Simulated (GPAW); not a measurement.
# Calculated records

### The basis that the transmission of graphene, current along zigzag, 2 cells wide; one C replaced by O needs

The cell holds 96 atoms: 95 C and 1 O. Its edges and angles: a = 8.522 Å, b = 12.000 Å, c = 29.520 Å, α = 90.0°, β = 90.0°, γ = 90.0°. Regions: left lead, 40 atoms (40 C); channel, 16 atoms (15 C and 1 O); right lead, 40 atoms (40 C). Vacuum lies along b. The structure is stacked along c, and the current runs across the ab planes.

| Property | Result |
| --- | --- |
| method | GPAW LCAO, PAW setups; Landauer transmission from Green's functions with principal layers (ASE), zero bias (and 1 further level or step) |
| program | GPAW 26.7.0 |
| settings of one run | szp(dzp) basis, PBE, grid spacing 0.18 Å, smearing width 0.1 eV, energies (-0.5, 0.5, 0.025) eV, broadening 0.001 eV, 5×1×2 SCF mesh, 9 k-points along the leads, period 7.38 Å, temperature 300 K, bias (0.1, 0.2) V, repeats 2 |
| cost | 4 runs, 47 min in all on 1 thread of Arm Neoverse V1, shared host (the runs of this entry) |
| notes | The geometry was built from estimated bond lengths and not relaxed, so the numbers describe this model structure. The currents use the zero-bias T(E) throughout, which holds only while the bias is small against the distance to the nearest feature. |
| conductance | 0.0687 G₀ |
| transmission at the Fermi level, mean of the spins | 0.0684 |

In the szp basis the junction conducts 0.0687 G₀ at 300 K, with T = 0.0684 a spin at the Fermi level; the sz basis reaches that conductance within 10 %. Measured against the first run (szp), the nearest curve is that of szp-revPBE (r.m.s. 0.0041) and the farthest that of sz (0.0095).

[Hosts, paths, dates, database ids (printed as entryN), source tags and the programs' standing remarks are cut or masked in the printed files.]
